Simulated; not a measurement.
# Quasiparticle gap of In2S3 (alpha (ferroelectric) quintuple layer)

Wanted: the fundamental gap of In2S3 (alpha (ferroelectric) quintuple layer) with a many-body correction, and what it costs.

Method: PBE, then G0W0 on it, plane waves, PAW.

Most raw output is cut from this account.

## (1) Starting point

The cell holds 5 atoms: 3 S and 2 In. Cell: a = 3.930 Å, b = 3.930 Å, c = 40.800 Å, α = 90.0°, β = 90.0°, γ = 120.0°. Vacuum lies along c.

The start is a generated structure, not a measured one. The Coulomb interaction is cut off across the vacuum.

## (2) Relaxation

A relaxation at this level of theory: leftover forces would pass straight into the levels.

This step: DFT, PBE, plane waves, PAW; PAW set soft_1.

Contents of input.yaml:

```yaml
crystal:
  lattice:
    - [3.93, 0.0, 0.0]
    - [-1.965, 3.4034798369, 0.0]
    - [0.0, 0.0, 40.8]
  atoms:
    - { symbol: S, position: [0.0, 0.0, 0.5833333333] }
    - { symbol: In, position: [0.3333333333, 0.6666666667, 0.5526960784] }
    - { symbol: S, position: [0.3333333333, 0.6666666667, 0.4901960784] }
    - { symbol: In, position: [0.6666666667, 0.3333333333, 0.4485294118] }
    - { symbol: S, position: [0.0, 0.0, 0.4166666667] }
  periodic: [true, true, false]
kpoints:
  mp_grid: { grid: [6, 6, 1] }
hamiltonian:
  xc: pbe
  pseudopotentials: { kind: paw, paw: { folder: soft_1 } }
scf:
  occupations: { method: fermi_dirac, width: 0.02 }
relax:
  f_tol: 0.01
  max_steps: 100
  cell: {}
```

On the command line:

```bash
$ dft run input.yaml --threads 4 --pin off --max-ram 17510MiB --backend cpu --events-out ev --progress --plain --runs-dir out
```

Elapsed: 11 s, on 4 threads of Arm Neoverse V2, shared host; peak memory 0.75 GiB.

Step by step:

| step | energy less that of the first step (eV) | largest force component (eV/Å) | volume (Å³) |
| --- | --- | --- | --- |
| 1 | 0.0000 | 0.6876 | 545.73 |
| 2 | -0.1736 | 0.1327 | 543.59 |
| 3 | -0.1758 | 0.0214 | 544.67 |
| 4 | -0.1759 | 0.0044 | 545.24 |
| 5* | -0.1759 | 0.0044 | 545.24 |

Relaxation steps marked * repeat the geometry before them on a plane-wave basis chosen anew for their cell, so energy and pressure can jump there.

Forces are held to the 6 operations that the run works with; a distortion that breaks them can't arise in this run.

| cell as run | before | after | change |
| --- | --- | --- | --- |
| a (Å) | 3.930 | 3.928 | -0.0 % |
| b (Å) | 3.930 | 3.928 | -0.0 % |

The atoms that moved most (Å, along periodic axes as changes of fractional coordinates times the final cell, across vacuum about the mean position):

| atom | dx | dy | dz | length |
| --- | --- | --- | --- | --- |
| S1 | 0.000 | 0.000 | -0.216 | 0.216 |
| S5 | 0.000 | 0.000 | 0.196 | 0.196 |
| In2 | 0.000 | 0.000 | -0.111 | 0.111 |
| In4 | 0.000 | 0.000 | 0.102 | 0.102 |
| S3 | 0.000 | 0.000 | 0.029 | 0.029 |

Final coordinates:

```xyz
5
Lattice="3.9283 0.0000 0.0000 -1.9641 3.4020 0.0000 0.0000 0.0000 40.8000" Properties=species:S:1:pos:R:3
S     0.0000    0.0000   23.5843
In    0.0000    2.2680   22.4391
S     0.0000    2.2680   20.0286
In    1.9641    1.1340   18.4016
S     0.0000    0.0000   17.1964
```

## (3) Bands along the symmetry lines

Levels along a band path, at the cheap level, show where the edges lie and whether the meshes to come will hold them.

The cell differs from the one that the last finished run ended in (c 40.800 → 36.000 Å).

Contents of input.yaml:

```yaml
crystal:
  lattice:
    - [3.9282506476, 0.0, 0.0]
    - [-1.9641253238, 3.4019648532, 0.0]
    - [0.0, 0.0, 36.0]
  atoms:
    - { symbol: S, position: [0.0, 0.0, 0.5887196064] }
    - { symbol: In, position: [0.3333333333, 0.6666666667, 0.556910263] }
    - { symbol: S, position: [0.3333333333, 0.6666666667, 0.4899524445] }
    - { symbol: In, position: [0.6666666667, 0.3333333333, 0.4447560755] }
    - { symbol: S, position: [0.0, 0.0, 0.4112803936] }
  periodic: [true, true, false]
kpoints:
  mp_grid: { grid: [6, 6, 1] }
  band_path:
    path:
      - [0, 0, 0]
      - [0.5, 0, 0]
      - [0.3333333333333, 0.3333333333333, 0]
      - [0, 0, 0]
    npoints: 10
hamiltonian:
  xc: pbe
  pseudopotentials: { kind: paw, paw: { folder: soft_1 } }
scf:
  occupations: { method: fermi_dirac, width: 0.02 }
  n_extra_bands: 5
output:
  eigenvalues: true
  forces: true
  stress: true
  write_density: true
  write_potential: true
  elf: true
  volumetric_format: npy
```

Run time: 7 s. Hardware: 4 threads; peak memory 0.77 GiB.

Numbers from this step:

```
filled bands                    : 22
gap                             : 1.163 eV
valence top at                  : k = (0.000, 0.167, 0.000)
conduction bottom at            : Γ
least direct gap                : 1.239 eV
cell height                     : 36 Å
thickness between outer atoms   : 6.388 Å
ionisation potential (top face) : 5.627 eV
electron affinity (top face)    : 4.465 eV
```

The gap is indirect, with the least direct gap 0.08 eV higher.

Electronic bands along the path, in eV, zero at the top of the highest nominally filled band:

| point | band 19 | band 20 | band 21 | band 22 | band 23 | band 24 | band 25 | band 26 |
| --- | --- | --- | --- | --- | --- | --- | --- | --- |
| Γ | -0.38 | -0.38 | -0.08 | -0.08 | 1.16 | 2.63 | 4.25 | 5.22 |
| halfway | -1.28 | -1.14 | -0.47 | -0.02 | 2.30 | 3.13 | 3.96 | 5.32 |
| M | -1.82 | -1.65 | -0.45 | -0.13 | 2.09 | 2.54 | 3.39 | 5.31 |
| halfway | -2.00 | -1.77 | -0.89 | -0.19 | 2.68 | 2.88 | 4.00 | 5.39 |
| K | -2.02 | -1.96 | -1.34 | -0.15 | 2.93 | 3.06 | 4.47 | 5.38 |
| halfway | -1.93 | -0.85 | -0.60 | -0.29 | 2.63 | 3.32 | 4.29 | 4.95 |
| Γ | -0.38 | -0.38 | -0.08 | -0.08 | 1.16 | 2.63 | 4.25 | 5.22 |

ELF in the ca plane at fractional y = 0.667, with atoms of In and S within 0.2 Å of it. It is the smooth field of the valence electrons, not physical close to the nuclei.

Ten even steps from '0' (0.00) to '9' (0.88), each cell a mean:
```
00000000000000013567874211122210012467776531
00000000000000013678874221110000002467877531
00000000000000013567764211233321012357776421
00000000000000001234543212588863222234543210
00000000000000000011111115899985222222211000
00000000000000000000000026963686210012110000
00000000000000000000000027820386210002110000
00000000000000000000000026975796220012110000
00000000000000000012221114899985222222221000
00000000000000001345553212478753222235554210
```
Columns run along c (16.0 Å, from fractional 0.21 to 0.65 of the cell), rows up along a (3.9 Å). Atoms in or near the plane, at fractional coordinates: In at (0.56, 0.33), S at (0.49, 0.33).

Valence density in the ca plane at fractional y = 0.667, with atoms of In and S within 0.2 Å of it. It is the smooth field of the valence electrons, not physical close to the nuclei.

Values in units of 1e0 e/Å³, 6 rows by 16 columns, each cell a mean:
```
0.0 0.0 0.0 0.0 0.0 0.0 0.1 0.3 0.3 0.1 0.1 0.0 0.1 0.3 0.2 0.0
0.0 0.0 0.0 0.0 0.0 0.0 0.1 0.3 0.3 0.1 0.1 0.1 0.1 0.2 0.1 0.0
0.0 0.0 0.0 0.0 0.0 0.0 0.0 0.1 0.1 0.3 0.6 0.2 0.9 0.4 0.1 0.0
0.0 0.0 0.0 0.0 0.0 0.0 0.0 0.0 0.1 0.6 0.8 0.7 5.9 2.2 0.0 0.0
0.0 0.0 0.0 0.0 0.0 0.0 0.0 0.0 0.1 0.6 0.9 0.5 4.3 1.6 0.1 0.0
0.0 0.0 0.0 0.0 0.0 0.0 0.0 0.1 0.1 0.2 0.4 0.2 0.4 0.3 0.1 0.0
```
Columns run along c (16.0 Å, from fractional 0.21 to 0.65 of the cell), rows up along a (3.9 Å). Atoms in or near the plane, at fractional coordinates: In at (0.56, 0.33), S at (0.49, 0.33).

## (4) One-shot GW

G0W0 replaces the xc potential by the self-energy, built once from these orbitals. Only a window of levels is corrected, while the sums run over the empty bands that the input names. This step takes PAW set soft_1 files.

This step: G0W0 on PBE, plane waves, PAW; PAW set soft_1.

input.yaml, the sections that differ from step 3:

```yaml
kpoints:
  mp_grid: { grid: [6, 6, 1] }
scf:
  occupations: { method: fixed }
  convergence: { dr2_threshold: 1.0e-10 }
gw:
  n_empty_bands: 572
  ecut_chi: 65.0
  qp_bands: [v2, c2]
  qp_kpoints: band_edges
  screening: { model: contour_deformation }
# crystal, hamiltonian: as in step 3
# output: removed
```

Elapsed: 8.3 min, on 4 threads; peak memory 7.2 GiB; 32 min of CPU time.

This step gave:

```
bands summed                                 : 594
plane waves in the screening matrix          : 605
q-points in the mesh                         : 36
G0W0 gap on the mesh                         : 2.325 eV
k of the valence top                         : 0, 0.1667, 0
k of the conduction bottom                   : 0, 0, 0
starting gap on the mesh                     : 1.163 eV
Z at the valence top                         : 0.7299
Z at the conduction bottom                   : 0.7713
least direct G0W0 gap on the computed points : 2.395 eV
```

The gap on the mesh goes from 1.16 eV to 2.32 eV, a correction of +1.16 eV. Between the two edge states, bare exchange in place of the xc potential would open the gap by 6.11 eV, and correlation takes back 4.95 eV.

Limits: finite bands, cutoff and mesh; coarse mesh for a sheet; no spin-orbit coupling. v1 is the top filled band, c1 the lowest empty one. Levels before and after the correction, in eV, zero at the valence-band top of each column:

|  | conduction bottom | valence top |
| --- | --- | --- |
| Kohn-Sham | 1.16 | 0.00 |
| G0W0 | 2.32 | 0.00 |

|  | level | occupation | energy (eV) |
| --- | --- | --- | --- |
| Kohn-Sham | Γ v2-v1 | 2 | -0.076 |
| Kohn-Sham | Γ c1 | 0 | 1.163 |
| Kohn-Sham | Γ c2 | 0 | 2.627 |
| Kohn-Sham | (0 0.167 0) v2 | 2 | -0.442 |
| Kohn-Sham | (0 0.167 0) v1 | 2 | 0.000 |
| Kohn-Sham | (0 0.167 0) c1 | 0 | 1.994 |
| Kohn-Sham | (0 0.167 0) c2 | 0 | 3.263 |
| G0W0 | Γ v2-v1 | 2 | -0.070 |
| G0W0 | Γ c1 | 0 | 2.325 |
| G0W0 | Γ c2 | 0 | 3.853 |
| G0W0 | (0 0.167 0) v2 | 2 | -0.497 |
| G0W0 | (0 0.167 0) v1 | 2 | 0.000 |
| G0W0 | (0 0.167 0) c1 | 0 | 3.281 |
| G0W0 | (0 0.167 0) c2 | 0 | 4.568 |

How the two edges are built up, in eV (the quasiparticle level is the starting level plus Σx plus Σc less Vxc):

| run | edge | start | Σx | Σc | Vxc | Z | QP |
| --- | --- | --- | --- | --- | --- | --- | --- |
| G0W0 | valence top | -6.34 | -18.44 | 2.12 | -15.79 | 0.73 | -6.86 |
| G0W0 | conduction bottom | -5.17 | -10.10 | -2.82 | -13.56 | 0.77 | -4.54 |

## (5) What spin-orbit coupling does to the gap

Spin-orbit coupling can split or shift the edges; a non-collinear run measures by how much.

This step: DFT, PBE with spin-orbit coupling, plane waves, PAW; PAW set soft_1.

Contents of input.yaml:

```yaml
crystal:
  lattice:
    - [3.9282506476, 0.0, 0.0]
    - [-1.9641253238, 3.4019648532, 0.0]
    - [0.0, 0.0, 36.0]
  atoms:
    - { symbol: S, position: [0.0, 0.0, 0.5887196064] }
    - { symbol: In, position: [0.3333333333, 0.6666666667, 0.556910263] }
    - { symbol: S, position: [0.3333333333, 0.6666666667, 0.4899524445] }
    - { symbol: In, position: [0.6666666667, 0.3333333333, 0.4447560755] }
    - { symbol: S, position: [0.0, 0.0, 0.4112803936] }
  periodic: [true, true, false]
kpoints:
  mp_grid: { grid: [6, 6, 1] }
  band_path:
    path:
      - [0, 0, 0]
      - [0.5, 0, 0]
      - [0.3333333333333, 0.3333333333333, 0]
      - [0, 0, 0]
    npoints: 10
hamiltonian:
  xc: pbe
  pseudopotentials: { kind: paw_fr, paw: { folder: soft_1 } }
scf:
  occupations: { method: fermi_dirac, width: 0.02 }
  n_extra_bands: 10
magnetization:
  noncollinear: true
  spin_orbit: true
output:
  eigenvalues: true
  forces: true
  stress: true
  write_density: true
  write_potential: true
  elf: true
  volumetric_format: npy
```

Wall time 52 s (4 threads); peak memory 2.1 GiB; 3.4 min of CPU time.

This step gave:

| Property | Result |
| --- | --- |
| filled bands | 44 |
| gap | 1.162 eV |
| valence top at | k = (0.000, 0.167, 0.000) |
| conduction bottom at | Γ |
| least direct gap | 1.213 eV |
| cell height | 36 Å |
| thickness between outer atoms | 6.388 Å |
| ionisation potential (top face) | 5.625 eV |
| electron affinity (top face) | 4.463 eV |

The gap is that of PBE.

With spin-orbit coupling the PBE gap goes from 1.163 eV to 1.162 eV, a change of −0.001 eV, read at the same corners and edge points and on the mesh. Added to the G0W0 gap, 2.325 eV, it gives 2.323 eV.

## (6) What came out

| Item | Value |
| --- | --- |
| PBE gap | 1.16 eV, indirect |
| G0W0 gap on the mesh | 2.32 eV, from k = (0.000, 0.167, 0.000) to k = Γ |
| with the spin-orbit change | 2.32 eV |
| GW settings | 6×6×1 mesh, 572 empty bands, screening to 65 eV, PAW set soft_1 files |
| known limits | not at the basis limit; coarse mesh for a sheet |

G0W0 changes the gap by +1.16 eV, from 1.16 eV to 2.32 eV on the mesh: the valence edge shifts by −0.53 eV and the conduction edge by +0.63 eV on the run's own scale; in a sheet such absolute shifts are far from their band limit. Z is 0.73 and 0.77 at the edges, as usual for well-defined quasiparticles. The GW step took 8.3 min, about 71 times the 7 s of the PBE step. Bands and cutoff are finite, so the gap is not at the basis limit. The miss can reach some tenths of an eV and take either sign; the mesh is an error of its own. The mesh in the plane is coarse for a sheet; gap and any exciton binding can still move on denser ones.

[Paths, hosts, dates, memory and timing lines, banners, echoed tables and standing remarks are left out of the program output.]

[Logs are printed without paths, hosts, clocks, repeated set-up lines and the standing remarks that a program may print on its own settings, such as how far it seeks lower states.]

[Runs of the session that timed out or met a known fault of the program may be left out.]

[Cells called generated may have been cut or substituted from an entry of the Crystallography Open Database or the Materials Project.]

[Hosts, paths, dates, database ids (printed as entryN), source tags and the programs' standing remarks are cut or masked in the printed files.]
